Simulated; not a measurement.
# What went wrong? glassy Al2O3 (180 atoms)

Program: an electronic-structure code. The cell: 72 Al and 108 O.

The input, input.yaml:

```yaml
crystal:
  lattice:
    - [12.5958, 0.0, 0.0]
    - [0.0, 12.5958, 0.0]
    - [0.0, 0.0, 12.5958]
  atoms:
    - { symbol: Al, position: [0.09844, 0.35257, 0.8387] }
    - { symbol: Al, position: [0.63482, 0.66544, 0.25388] }
    - { symbol: Al, position: [0.86758, 0.36187, 0.7569] }
    - { symbol: Al, position: [0.92127, 0.41456, 0.98736] }
    - { symbol: Al, position: [0.47199, 0.66721, 0.40301] }
    - { symbol: Al, position: [0.22901, 0.5698, 0.77552] }
    - { symbol: Al, position: [0.94924, 0.81588, 0.67912] }
    - { symbol: Al, position: [0.31596, 0.52431, 0.01444] }
    - { symbol: Al, position: [0.53604, 0.65996, 0.96498] }
    - { symbol: Al, position: [0.82184, 0.52958, 0.31438] }
    - { symbol: Al, position: [0.21902, 0.123, 0.81561] }
    - { symbol: Al, position: [0.31332, 0.93582, 0.12234] }
    - { symbol: Al, position: [0.99822, 0.14109, 0.72606] }
    - { symbol: Al, position: [0.1506, 0.92797, 0.95966] }
    - { symbol: Al, position: [0.43311, 0.25217, 0.78411] }
    - { symbol: Al, position: [0.09677, 0.42427, 0.51597] }
    - { symbol: Al, position: [0.44478, 0.07908, 0.53462] }
    - { symbol: Al, position: [0.5131, 0.41166, 0.97793] }
    [... 156 atom lines left out ...]
    - { symbol: O, position: [0.20658, 0.89103, 0.39632] }
    - { symbol: O, position: [0.8942, 0.71165, 0.21624] }
    - { symbol: O, position: [0.4678, 0.84475, 0.19663] }
    - { symbol: O, position: [0.98504, 0.09097, 0.15403] }
    - { symbol: O, position: [0.00287, 0.9348, 0.99709] }
    - { symbol: O, position: [0.06912, 0.8403, 0.60198] }
kpoints:
  mp_grid: { grid: [1, 1, 1] }
hamiltonian:
  xc: pbe
scf:
  occupations: { method: fermi_dirac, width: 0.3 }
  n_extra_bands: 0
  max_iter: 80
output:
  forces: true
```

The run is started by

```console
> dft run input.yaml --threads 4 --pin off --max-ram 8192MiB --backend cpu --events-out ev --progress --plain --runs-dir out
```

What it wrote:

```text
Error: inconsistent input (scf.n_extra_bands, scf.occupations.method): n_bands = 432 leaves no empty band above the 432 bands per channel that the deck's 864 electrons occupy, and the occupations search for the Fermi level (a smearing at a finite width, or tetrahedra): [...]
```

Elapsed: 0.04 s, on 4 threads of Arm Neoverse V2, shared host; peak memory 0.066 GiB.

What is at fault here, and what would mend it?

Too few bands: scf.n_extra_bands = 0, scf.occupations.method = "fermi_dirac" and scf.occupations.width = 0.3.

The fix is to take out scf.n_extra_bands.

The program refused it before any cycle.

[Logs are printed without paths, hosts, clocks, repeated set-up lines and the standing remarks that a program may print on its own settings, such as how far it seeks lower states.]

[Hosts, paths, dates, database ids (printed as entryN), source tags and the programs' standing remarks are cut or masked in the printed files.]
